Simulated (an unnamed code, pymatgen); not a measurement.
## What cell gives these lines?

The list is the powder pattern of one crystalline phase, taken with neutrons of λ = 1.225 Å. It contains La and Ca. Its calculated density is 3.03 g/cm³.

The pattern is calculated, not measured: kinematic powder neutron diffraction, constant wavelength, bound coherent scattering lengths of natural elements, Lorentz factor 1/(sin² θ cos θ), nuclear scattering alone (pymatgen; isotropic B of 0.82 Å² (La) and 1.37 Å² (Ca)). Listed are lines of intensity 1 or more between 5° and 80°, the first 28.

```tsv
2θ (°)	I
13.180	12.2
22.931	96.8
23.454	100.0
26.539	3.1
33.033	49.5
35.352	3.6
39.206	10.6
40.277	30.0
40.595	64.4
41.536	2.7
45.905	45.3
46.851	21.7
47.970	2.1
48.886	2.0
53.038	36.6
53.808	3.4
57.466	27.9
58.516	14.9
60.032	1.4
62.151	13.1
62.692	23.1
63.460	22.5
63.690	24.8
64.378	2.5
67.163	11.1
69.304	1.1
71.996	19.2
73.215	8.2
```

Find the lattice, the cell and the symmetry.

The lines index on hexagonal axes, where 1/d² = 4(h² + hk + k²)/(3a²) + l²/c². Least squares over the listed lines gives 4/(3a²) = 0.035107 and 1/c² = 0.075009 Å⁻².

| 2θ (°) | 1/d² obs | hkl | 1/d² calc |
| --- | --- | --- | --- |
| 13.180 | 0.03511 | 100 | 0.03511 |
| 22.931 | 0.10532 | 110 | 0.10532 |
| 23.454 | 0.11011 | 101 | 0.11012 |
| 26.539 | 0.14043 | 200 | 0.14043 |
| 33.033 | 0.21543 | 201 | 0.21544 |
| 35.352 | 0.24575 | 210 | 0.24575 |
| 39.206 | 0.30004 | 002 | 0.30004 |
| 40.277 | 0.31596 | 300 | 0.31597 |
| 40.595 | 0.32076 | 211 | 0.32076 |
| 41.536 | 0.33514 | 102 | 0.33514 |
| 45.905 | 0.40536 | 112 | 0.40536 |
| 46.851 | 0.42129 | 220 | 0.42129 |
| 47.970 | 0.44046 | 202 | 0.44047 |
| 48.886 | 0.45640 | 310 | 0.45640 |
| 53.038 | 0.53140 | 311 | 0.53141 |
| 53.808 | 0.54578 | 212 | 0.54579 |
| 57.466 | 0.61601 | 302 | 0.61600 |
| 58.516 | 0.63672 | 401 | 0.63673 |
| 60.032 | 0.66703 | 320 | 0.66704 |
| 62.151 | 0.71018 | 103 | 0.71019 |
| 62.692 | 0.72133 | 222 | 0.72133 |
| 63.460 | 0.73726 | 410 | 0.73726 |
| 63.690 | 0.74205 | 321 | 0.74205 |
| 64.378 | 0.75644 | 312 | 0.75643 |
| 67.163 | 0.81551 | 203 | 0.81551 |
| 69.304 | 0.86176 | 402 | 0.86176 |
| 71.996 | 0.92084 | 213 | 0.92083 |
| 73.215 | 0.94790 | 330 | 0.94790 |

Cell: a = 6.1627 Å, c = 3.6513 Å; volume 120.1 Å³.

In the true structure no condition holds for general hkl: the lattice is primitive. The space group sets no further condition on zones or rows. Absences alone leave P3, P-3, P312, P321, P3m1, P31m, P-31m, P-3m1, P6, P-6, P6/m, P622, P6mm, P-6m2, P-62m and P6/mmm; intensities must choose among them. The listed lines don't settle it: they also obey conditions that the true group lacks (for one, hhl: l=2n), since the lines that break them are weak, overlapped or out of range. Groups such as P31c, P-31c, P6_3mc, P-62c, P6_3/mmc, P6_3, P6_3/m and P6_322, each with conditions of its own, can't be excluded from this list.

The cell's mass is ρV/1.6605 = 219 u, which 1 × Ca2La (219.06 u each) matches.

The pattern was computed from this structure, Ca₂La, P6/mmm (no. 191):

```
site  atom    x    y    z
  1a    La    0    0    0
  2d    Ca  2/3  1/3  1/2
```

A made-up structure: cell and coordinates come from a PBE relaxation of a made-up starting structure.

What the underlying runs cost (Ca2La), all on 4 threads of Arm Neoverse V1, shared host:

| program | run | level | atoms | k-mesh | cutoff | wall time |
| --- | --- | --- | --- | --- | --- | --- |
| pymatgen | neutron powder pattern | – | – | – | – | 1.6 s |
| unnamed code | cell relaxation | PBE | 3 | 6×6×7 | 420 eV | 9.2 s |

[Logs are printed without paths, hosts, clocks, repeated set-up lines and the standing remarks that a program may print on its own settings, such as how far it seeks lower states.]

[A formula made up here can match a known compound.]
